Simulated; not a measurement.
Computed results, one entry a study.

### linear Fe chain, moments started antiparallel under tension and compression

The cell holds 2 atoms: 2 Fe. Cell: a = 7.500 Å, b = 7.500 Å, c = 4.537 Å, α = 90.0°, β = 90.0°, γ = 90.0°. Vacuum lies along a and b. The structure's axis is c.

```xyz
2
Lattice="7.5000 0.0000 0.0000 0.0000 7.5000 0.0000 0.0000 0.0000 4.5368" Properties=species:S:1:pos:R:3
Fe    3.7500    3.7500    0.0000
Fe    3.7500    3.7500    2.2684
```

| Item | Value |
| --- | --- |
| method | DFT PBE, plane waves, PAW; relaxation of a chain's period (and 2 further levels or steps) |
| program | unnamed code |
| settings of one run | cutoff 420 eV, 1×1×16 k-mesh, Fermi-Dirac occupations, smearing width 0.05 eV, collinear spin, starting moments 3 -3 μB |
| cost | 11 runs, 13 min in all on 4 threads of Arm Neoverse V2, shared host (the runs of this entry) |
| notes | In doubt: warnings of the run leave room for a lower electronic state, so energies may not be the lowest and differences between runs may mislead. The run is spin-polarised, with a total moment of 0.00 μB a cell (absolute 6.24). Values taken over the cell’s volume include its vacuum. The program’s warnings: other magnetic order. No search over magnetic orders was made; another may lie lower. |
| relaxed cell length | 4.537 Å |
| conductance at period × 0.88 | 3.96 G₀ |
| conductance at period × 1.0 | 2.35 G₀ |
| conductance at period × 1.13 | 2.50 G₀ |
| conductance at period × 1.3 | 1.75 G₀ |
| absolute moment at period × 0.88 | 3.79 μB |
| absolute moment at period × 1.0 | 6.30 μB |
| absolute moment at period × 1.3 | 7.21 μB |

The moment is 3.79 μB at the shortest period and 7.21 μB at the longest, as longer bonds narrow the bands. The conductance goes from 3.96 G₀ at the shortest period to 1.75 G₀ at the longest, while the magnetic state changes too.

[Logs are printed without paths, hosts, clocks, repeated set-up lines and the standing remarks that a program may print on its own settings, such as how far it seeks lower states.]

[Hosts, paths, dates, database ids (printed as entryN), source tags and the programs' standing remarks are cut or masked in the printed files.]
